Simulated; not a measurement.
# Scatterers in a linear Co chain, part 4 of 6

Wanted: T(E), conductance and thermopower of the chain with each of a few defects.

DFT PBEsol, plane waves, PAW; relaxation of a chain's period (the session's first sound run).

So far, conductance of the junction (G₀): step 5 (transmission, 15 atoms, defect F placed at the side, top …) 0.664. Also conductance of the lead as this run defines it (G₀): step 3 (the perfect wire) 3.50.

## (7) Relaxing the junction, 15 atoms

This step: DFT PBEsol, plane waves, PAW; relaxation of a junction in a chain, ends held.

System of this step: linear Co chain, S placed at the side, bridge site. The cell holds 15 atoms: 14 Co and 1 S. Cell: a = 7.500 Å, b = 7.500 Å, c = 29.724 Å, α = 90.0°, β = 90.0°, γ = 90.0°. Regions: held atoms, 7 atoms (7 Co); free atoms, 8 atoms (7 Co and 1 S). Vacuum lies along a and b. The structure's axis is c.

8 atoms at the defect are free to relax, while 7 stay where the perfect chain has them, so that the ends still repeat as a lead.

File input.yaml:

```yaml
crystal:
  lattice:
    - [7.5, 0.0, 0.0]
    - [0.0, 7.5, 0.0]
    - [0.0, 0.0, 29.7240627711]
  atoms:
    - { symbol: Co, position: [0.5, 0.5, 0.0], spin: 2.02 }
    - { symbol: Co, position: [0.5, 0.5, 0.071428571], spin: 2.02 }
    - { symbol: Co, position: [0.5, 0.5, 0.142857143], spin: 2.02 }
    - { symbol: Co, position: [0.5, 0.5, 0.214285714], spin: 2.02 }
    - { symbol: Co, position: [0.5, 0.5, 0.285714286], spin: 2.02 }
    - { symbol: Co, position: [0.5, 0.5, 0.357142857], spin: 2.02 }
    - { symbol: Co, position: [0.5, 0.5, 0.428571429], spin: 2.02 }
    - { symbol: Co, position: [0.5, 0.5, 0.5], spin: 2.02 }
    - { symbol: Co, position: [0.5, 0.5, 0.571428571], spin: 2.02 }
    - { symbol: Co, position: [0.5, 0.5, 0.642857143], spin: 2.02 }
    - { symbol: Co, position: [0.5, 0.5, 0.714285714], spin: 2.02 }
    - { symbol: Co, position: [0.5, 0.5, 0.785714286], spin: 2.02 }
    - { symbol: Co, position: [0.5, 0.5, 0.857142857], spin: 2.02 }
    - { symbol: Co, position: [0.5, 0.5, 0.928571429], spin: 2.02 }
    - { symbol: S, position: [0.5, 0.754649956, 0.539422605] }
magnetization:
  spin_polarized: true
kpoints:
  mp_grid: { grid: [1, 1, 3] }
scf:
  occupations: { method: fermi_dirac, width: 0.05 }
hamiltonian:
  xc: pbesol
relax:
  constraints: [{ sites: [0, 1, 2, 3, 11, 12, 13] }]
  f_tol: 0.03
  max_steps: 40
```

On the command line:

```sh
dft run input.yaml --threads 4 --pin off --max-ram 8192MiB --backend cpu --events-out ev --progress --plain --runs-dir out
```

Numbers of over 12 decimals in the logs are rounded to 6 here.

Log:

```text
[...]
Crystal: 15 atoms, lattice volume = 1671.979 Å³
Basis set: ecut = 420 eV, 32699 PW (Γ), exchange–correlation on 108×108×400 points (8 copies of the dense FFT grid, shifted against one another)
Bands: 164, of which v1, the nominal top of the filled ones, is band 122 counted from 1 (121 counted from 0)
Symmetry: 2 space group operations
[...]
k-points: 2 of 3 (time reversal used)
[...]
Starting moments: Σ|m| = 28.28 μB on 14 of 15 sites
[...]
SCF iter   1: F=—  HF=-72121.217387 eV  |F-HF|=—  |Δ(HF+E_count)|=         —  Δρ=2.88e-2 (↑2.88e-2 ↓1.22e-2)  dr2=1.71e1  dr2_m=4.58e0  M=31.839 μB ∫|m|=31.963 μB  β_m=0.30  ethr=3.10e-3  ⟨swp⟩=7.2  Hψ=2861  notcnv=0  defer=28
[...]
SCF iter  21: F=-72138.448538 eV  HF=-72138.448554 eV  |F-HF|=1.61e-5  |Δ(HF+E_count)|=   9.94e-7  Δρ=2.94e-5 (↑7.62e-6 ↓2.94e-5)  dr2=1.79e-5  dr2_m=2.50e-6  M=30.154 μB ∫|m|=30.664 μB  ethr=5.53e-9  ⟨swp⟩=2.0  Hψ=1877  notcnv=0
SCF 1 converged in 21 iterations: F = -72138.448538 eV  dr2 = 1.79e-5
[...]
relax step   1: F+E_penalty+E_count = -72138.44853808 eV  Δ(F+E_penalty+E_count) = +0.000e0 eV  max|allowed force component| = 2.382e0 eV/Å  Δτ_max = 0.0000 Å  (21 SCF iters, dr2 threshold 2.25e-5 eV, accepted)
[...]
SCF iter   7: F=-72138.664324 eV  HF=-72138.664355 eV  |F-HF|=3.05e-5  |Δ(HF+E_count)|=   1.47e-6  Δρ=3.67e-5 (↑1.13e-5 ↓3.67e-5)  dr2=3.44e-5  dr2_m=4.82e-6  M=30.055 μB ∫|m|=30.550 μB  ethr=1.03e-8  ⟨swp⟩=2.0  Hψ=1798  notcnv=0
SCF 2 converged in 7 iterations: F = -72138.664324 eV  dr2 = 3.44e-5
relax step   2: F+E_penalty+E_count = -72138.66432397 eV  Δ(F+E_penalty+E_count) = -2.158e-1 eV  max|allowed force component| = 1.326e0 eV/Å  Δτ_max = 0.0884 Å  (7 SCF iters, dr2 threshold 1.00e-4 eV, accepted)
SCF iter   1: F=—  HF=-72138.663264 eV  |F-HF|=—  |Δ(HF+E_count)|=         —  Δρ=7.10e-3 (↑4.58e-3 ↓7.10e-3)  dr2=3.47e-1  dr2_m=3.48e-1  M=29.969 μB ∫|m|=30.437 μB  β_m=0.30  ethr=1.84e-3  ⟨swp⟩=4.5  Hψ=1719  notcnv=0  defer=52
[...]
SCF iter   9: F=-72138.874145 eV  HF=-72138.874149 eV  |F-HF|=3.49e-6  |Δ(HF+E_count)|=   6.87e-7  Δρ=1.74e-5 (↑5.60e-6 ↓1.74e-5)  dr2=5.79e-6  dr2_m=1.08e-6  M=29.974 μB ∫|m|=30.460 μB  ethr=1.33e-8  ⟨swp⟩=2.0  Hψ=1597  notcnv=0
SCF 3 converged in 9 iterations: F = -72138.874145 eV  dr2 = 5.79e-6
relax step   3: F+E_penalty+E_count = -72138.87414537 eV  Δ(F+E_penalty+E_count) = -2.098e-1 eV  max|allowed force component| = 7.224e-1 eV/Å  Δτ_max = 0.1933 Å  (9 SCF iters, dr2 threshold 1.00e-4 eV, accepted)
[... from here on, the SCF cycles and remarks between the steps are left out ...]
relax step   4: F+E_penalty+E_count = -72139.08377730 eV  Δ(F+E_penalty+E_count) = -2.096e-1 eV  max|allowed force component| = 6.173e-1 eV/Å  Δτ_max = 0.1967 Å  (9 SCF iters, dr2 threshold 1.00e-4 eV, accepted)
relax step   5: F+E_penalty+E_count = -72139.39003473 eV  Δ(F+E_penalty+E_count) = -3.063e-1 eV  max|allowed force component| = 9.375e-1 eV/Å  Δτ_max = 0.2000 Å  (10 SCF iters, dr2 threshold 1.00e-4 eV, accepted)
relax step   6: F+E_penalty+E_count = -72139.68049266 eV  Δ(F+E_penalty+E_count) = -2.905e-1 eV  max|allowed force component| = 6.043e-1 eV/Å  Δτ_max = 0.1978 Å  (12 SCF iters, dr2 threshold 1.00e-4 eV, accepted)
relax step   7: F+E_penalty+E_count = -72139.92363254 eV  Δ(F+E_penalty+E_count) = -2.431e-1 eV  max|allowed force component| = 3.084e-1 eV/Å  Δτ_max = 0.2000 Å  (11 SCF iters, dr2 threshold 1.00e-4 eV, accepted)
relax step   8: F+E_penalty+E_count = -72140.08359273 eV  Δ(F+E_penalty+E_count) = -1.600e-1 eV  max|allowed force component| = 2.866e-1 eV/Å  Δτ_max = 0.2000 Å  (20 SCF iters, dr2 threshold 2.48e-5 eV, accepted)
relax step   9: F+E_penalty+E_count = -72140.12921613 eV  Δ(F+E_penalty+E_count) = -4.562e-2 eV  max|allowed force component| = 6.682e-1 eV/Å  Δτ_max = 0.1904 Å  (11 SCF iters, dr2 threshold 2.14e-5 eV, accepted)
relax step  10: F+E_penalty+E_count = -72140.26432205 eV  Δ(F+E_penalty+E_count) = -1.351e-1 eV  max|allowed force component| = 4.770e-1 eV/Å  Δτ_max = 0.2000 Å  (11 SCF iters, dr2 threshold 1.00e-4 eV, accepted)
relax step  11: F+E_penalty+E_count = -72140.33691660 eV  Δ(F+E_penalty+E_count) = -7.259e-2 eV  max|allowed force component| = 3.094e-1 eV/Å  Δτ_max = 0.2000 Å  (11 SCF iters, dr2 threshold 1.00e-4 eV, accepted)
relax step  12: F+E_penalty+E_count = -72140.37582703 eV  Δ(F+E_penalty+E_count) = -3.891e-2 eV  max|allowed force component| = 1.997e-1 eV/Å  Δτ_max = 0.2000 Å  (12 SCF iters, dr2 threshold 4.03e-5 eV, accepted)
relax step  13: F+E_penalty+E_count = -72140.40793954 eV  Δ(F+E_penalty+E_count) = -3.211e-2 eV  max|allowed force component| = 1.474e-1 eV/Å  Δτ_max = 0.1914 Å  (10 SCF iters, dr2 threshold 1.66e-5 eV, accepted)
relax step  14: F+E_penalty+E_count = -72140.42159179 eV  Δ(F+E_penalty+E_count) = -1.365e-2 eV  max|allowed force component| = 1.516e-1 eV/Å  Δτ_max = 0.1919 Å  (13 SCF iters, dr2 threshold 9.05e-6 eV, accepted)
relax step  15: F+E_penalty+E_count = -72140.43691395 eV  Δ(F+E_penalty+E_count) = -1.532e-2 eV  max|allowed force component| = 7.998e-2 eV/Å  Δτ_max = 0.1771 Å  (13 SCF iters, dr2 threshold 1.25e-5 eV, accepted)
relax step  16: F+E_penalty+E_count = -72140.43895074 eV  Δ(F+E_penalty+E_count) = -2.037e-3 eV  max|allowed force component| = 1.237e-1 eV/Å  Δτ_max = 0.1300 Å  (13 SCF iters, dr2 threshold 1.78e-6 eV, accepted)
relax step  17: F+E_penalty+E_count = -72140.44170690 eV  Δ(F+E_penalty+E_count) = -2.756e-3 eV  max|allowed force component| = 7.129e-2 eV/Å  Δτ_max = 0.0497 Å  (11 SCF iters, dr2 threshold 4.26e-6 eV, accepted)
relax step  18: F+E_penalty+E_count = -72140.44232066 eV  Δ(F+E_penalty+E_count) = -6.138e-4 eV  max|allowed force component| = 5.117e-2 eV/Å  Δτ_max = 0.0248 Å  (10 SCF iters, dr2 threshold 1.69e-6 eV, accepted)
SCF iter   1: F=—  HF=-72140.443496 eV  |F-HF|=—  |Δ(HF+E_count)|=         —  Δρ=7.25e-4 (↑5.89e-4 ↓7.25e-4)  dr2=9.75e-3  dr2_m=4.88e-3  M=30.013 μB ∫|m|=31.352 μB  β_m=0.30  ethr=3.29e-5  ⟨swp⟩=3.5  Hψ=1367  notcnv=0  defer=70
[...]
SCF iter   9: F=-72140.442589 eV  HF=-72140.442589 eV  |F-HF|=6.24e-8  |Δ(HF+E_count)|=   1.84e-8  Δρ=1.99e-6 (↑6.93e-7 ↓1.99e-6)  dr2=7.35e-8  dr2_m=1.18e-8  M=30.013 μB ∫|m|=31.352 μB  ethr=2.99e-11  ⟨swp⟩=2.0  Hψ=1975  notcnv=0
SCF 19 converged in 9 iterations: F = -72140.442589 eV  dr2 = 7.35e-8
relax step  19: F+E_penalty+E_count = -72140.44258938 eV  Δ(F+E_penalty+E_count) = -2.687e-4 eV  max|allowed force component| = 9.896e-3 eV/Å  Δτ_max = 0.0183 Å  (9 SCF iters, accepted)
SCF converged after 9 iterations
Magnetization: 30.0128 μB (137.0064 up, 106.9936 down)
Absolute magnetization: 31.3576 μB (∫|ρ↑−ρ↓|, with the PAW one-centre terms)
[...]
Per-site moments (μB) at R_I (Å): [(2.013932, 0.875798), (2.005453, 0.875798), (2.013398, 0.875798), (2.007102, 0.875798), (1.949373, 0.870167), (1.918791, 0.870167), (1.945152, 0.871274), (1.956196, 0.871274), (1.938300, 0.867819), (1.952577, 0.863717), (1.918217, 0.863717), (2.018738, 0.875798), (1.996129, 0.875798), (2.013158, 0.875798), (0.143948, 0.867819)]
Free energy (F): -72140.442589 eV
[...]
Internal energy: -72140.309983 eV  (E = F + TS)
E sigma→0 (E₀):  -72140.376286 eV
Entropy (-TS):   -0.132606 eV (-8.840 meV/atom)
Fermi energy:    -2.181169 eV
[...]
--- Forces (eV/Å), atoms counted from 1 ---
  atom   1  Co     0.00000000     0.01440596     0.00659272
  atom   2  Co     0.00000000    -0.01116572    -0.12227496
  atom   3  Co     0.00000000     0.02553845     0.29883074
  atom   4  Co     0.00000000    -0.06981951     0.89167085
  atom   5  Co     0.00000000     0.00247842    -0.00265286
  atom   6  Co     0.00000000    -0.00140615     0.00186492
  atom   7  Co     0.00000000     0.00284318    -0.00247309
  atom   8  Co     0.00000000     0.00069559     0.00272853
  atom   9  Co     0.00000000     0.00693298     0.00989584
  atom  10  Co     0.00000000    -0.00514258    -0.00931375
  atom  11  Co     0.00000000    -0.00032253     0.00288795
  atom  12  Co     0.00000000     0.10046323    -0.89644251
  atom  13  Co     0.00000000    -0.05662743    -0.29788209
  atom  14  Co     0.00000000    -0.00939056     0.12263064
  atom  15  S      0.00000000     0.00051065    -0.00606443
  max |Σ_I F_I| component: 6.02e-6 eV/Å
--- Relaxed structure (19 steps of the walk, 19 accepted, 0 SCFs on fresh bases) ---
  F+E_penalty+E_count = -72140.44258938 eV   max|allowed force component| = 9.896e-3 eV/Å
  atoms:
    - { symbol: Co, position: [0.5, 0.5, 0.0] }
    - { symbol: Co, position: [0.5, 0.5, 0.071429] }
    - { symbol: Co, position: [0.5, 0.5, 0.142857143] }
    - { symbol: Co, position: [0.5, 0.5, 0.214286] }
    - { symbol: Co, position: [0.5, 0.598900, 0.286198] }
    - { symbol: Co, position: [0.5, 0.438428, 0.344483] }
    - { symbol: Co, position: [0.5, 0.607664, 0.402206] }
    - { symbol: Co, position: [0.5, 0.455254, 0.461961] }
    - { symbol: Co, position: [0.5, 0.441686, 0.600027] }
    - { symbol: Co, position: [0.5, 0.588803, 0.661396] }
    - { symbol: Co, position: [0.5, 0.403080, 0.713991] }
    - { symbol: Co, position: [0.5, 0.5, 0.785714] }
    - { symbol: Co, position: [0.5, 0.5, 0.857142857] }
    - { symbol: Co, position: [0.5, 0.5, 0.928571429] }
    - { symbol: S, position: [0.5, 0.518108, 0.531926] }
```

Wall time 19 min (4 threads of Arm Neoverse V1, shared host); peak memory 4.3 GiB.

The steps of the relaxation:

| step | energy less that of the first step (eV) | largest force component (eV/Å) |
| --- | --- | --- |
| 1 | 0.0000 | 2.3816 |
| 2 | -0.2158 | 1.3259 |
| 3 | -0.4256 | 0.7224 |
| 4 | -0.6352 | 0.6173 |
| 5 | -0.9415 | 0.9375 |
| 6 | -1.2320 | 0.6043 |
| 7 | -1.4751 | 0.3084 |
| 8 | -1.6351 | 0.2866 |
| 9 | -1.6807 | 0.6682 |
| 10 | -1.8158 | 0.4770 |
| 11 | -1.8884 | 0.3094 |
| 12 | -1.9273 | 0.1997 |
| 13 | -1.9594 | 0.1474 |
| 14 | -1.9731 | 0.1516 |
| 15 | -1.9884 | 0.0800 |
| 16 | -1.9904 | 0.1237 |
| 17 | -1.9932 | 0.0713 |
| 18 | -1.9938 | 0.0512 |
| 19 | -1.9941 | 0.0099 |

The run keeps the 2 symmetry operations that it works with, so distortions that break them were not tested.

The atoms that moved most (Å):

| atom | dx | dy | dz | length |
| --- | --- | --- | --- | --- |
| S15 | 0.000 | -1.774 | -0.223 | 1.788 |
| Co8 | 0.000 | -0.336 | -1.131 | 1.179 |
| Co7 | 0.000 | 0.807 | -0.784 | 1.125 |
| Co9 | 0.000 | -0.437 | 0.850 | 0.956 |
| Co10 | 0.000 | 0.666 | 0.551 | 0.864 |
| Co5 | 0.000 | 0.742 | 0.014 | 0.742 |
| Co11 | 0.000 | -0.727 | -0.009 | 0.727 |
| Co6 | 0.000 | -0.462 | -0.376 | 0.596 |

The relaxed structure:

```cif
data_structure
_symmetry_space_group_name_H-M 'P 1'
_symmetry_Int_Tables_number 1
_cell_length_a 7.5000
_cell_length_b 7.5000
_cell_length_c 29.7241
_cell_angle_alpha 90.000
_cell_angle_beta 90.000
_cell_angle_gamma 90.000
_cell_volume 1671.98
loop_
_atom_site_label
_atom_site_type_symbol
_atom_site_fract_x
_atom_site_fract_y
_atom_site_fract_z
_atom_site_occupancy
Co1 Co 0.50000 0.50000 0.00000 1
Co2 Co 0.50000 0.50000 0.07143 1
Co3 Co 0.50000 0.50000 0.14286 1
Co4 Co 0.50000 0.50000 0.21429 1
Co5 Co 0.50000 0.59890 0.28620 1
Co6 Co 0.50000 0.43843 0.34448 1
Co7 Co 0.50000 0.60766 0.40221 1
Co8 Co 0.50000 0.45525 0.46196 1
Co9 Co 0.50000 0.44169 0.60003 1
Co10 Co 0.50000 0.58880 0.66140 1
Co11 Co 0.50000 0.40308 0.71399 1
Co12 Co 0.50000 0.50000 0.78571 1
Co13 Co 0.50000 0.50000 0.85714 1
Co14 Co 0.50000 0.50000 0.92857 1
S15 S 0.50000 0.51811 0.53193 1
```

Numbers from this step:

* energy at zero smearing: -72140.3763 eV
* total moment: 30.01 μB
* absolute moment: 31.36 μB

Site moment by atom:

| atom | site moment (μB) |
| --- | --- |
| Co1 | 2.01 |
| Co2 | 2.01 |
| Co3 | 2.01 |
| Co4 | 2.01 |
| Co5 | 1.95 |
| Co6 | 1.92 |
| Co7 | 1.95 |
| Co8 | 1.96 |
| Co9 | 1.94 |
| Co10 | 1.95 |
| Co11 | 1.92 |
| Co12 | 2.02 |
| Co13 | 2.00 |
| Co14 | 2.01 |
| S15 | 0.14 |

The largest force component on a free atom ends at 0.010 eV/Å, under the limit of 0.03. S ends nearest to Co at 2.10 Å and Co at 2.13 Å; its sphere holds +0.14 μB. 7 atoms of the wire itself, hydrogen apart, moved by over 0.45 Å, up to 1.18 Å.

(Continued in part 5 of 6.)

[Logs are printed without paths, hosts, clocks, repeated set-up lines and the standing remarks that a program may print on its own settings, such as how far it seeks lower states.]

[Hosts, paths, dates, database ids (printed as entryN), source tags and the programs' standing remarks are cut or masked in the printed files.]
